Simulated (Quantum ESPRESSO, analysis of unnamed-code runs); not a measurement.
Computed results, one entry a study.

## Vibrations at VN3H in C (Fd-3m) from displaced atoms (Quantum ESPRESSO)

The cell holds 64 atoms: 60 C, 3 N and 1 H. Its edges and angles: a = 7.142 Å, b = 7.142 Å, c = 7.142 Å, α = 90.0°, β = 90.0°, γ = 90.0°. It derives from C. Nearest the centre at fractional (0.500, 0.500, 0.500): H64 at 0.56 Å, C60 at 1.64 Å, N38 at 1.69 Å, N23 at 1.70 Å, N16 at 1.70 Å, C34 at 2.52 Å, C44 at 2.52 Å, C51 at 2.52 Å.

| Item | Value |
| --- | --- |
| method | Quantum ESPRESSO plane-wave DFT, PBE, GBRV 1.5 PBE potentials; relaxation of all atoms of a defect supercell at fixed charge in a uniform background (and 2 further levels or steps) |
| program | Quantum ESPRESSO 7.5 and analysis of the unnamed code runs 0.2.0 |
| settings of one run | cutoff 612.256 eV, 136 bands, valence H: 1.0, C: 4.0, N: 5.0 e, potential kinds H: us, C: us, N: us |
| cost | 31 runs, 6.2 min in all on 4 MPI ranks of Arm Neoverse V1, shared host (the runs of this entry) |
| notes | Limits: harmonic modes at zero temperature, one cell at the zone centre, and PBE’s own bond lengths, which move frequencies by a few per cent; hydrogen in a bridge or a short hydrogen bond is strongly anharmonic, and modes on the outer displaced atoms depend on the cut. |
| atoms displaced | 5 |
| highest modes | 3248, 1330 (2 modes), 974 (2 modes), 950 cm⁻¹ |
| highest mode lies on | H64, share 0.93 |

The highest mode lies at 3248 cm⁻¹, with a share of 0.93 on H64. In the relaxed cell the nearest neighbours of H64 are C60 at 1.08 Å, N16 at 1.95 Å and N38 at 1.96 Å.

[Hosts, paths, dates, database ids (printed as entryN), source tags and the programs' standing remarks are cut or masked in the printed files.]
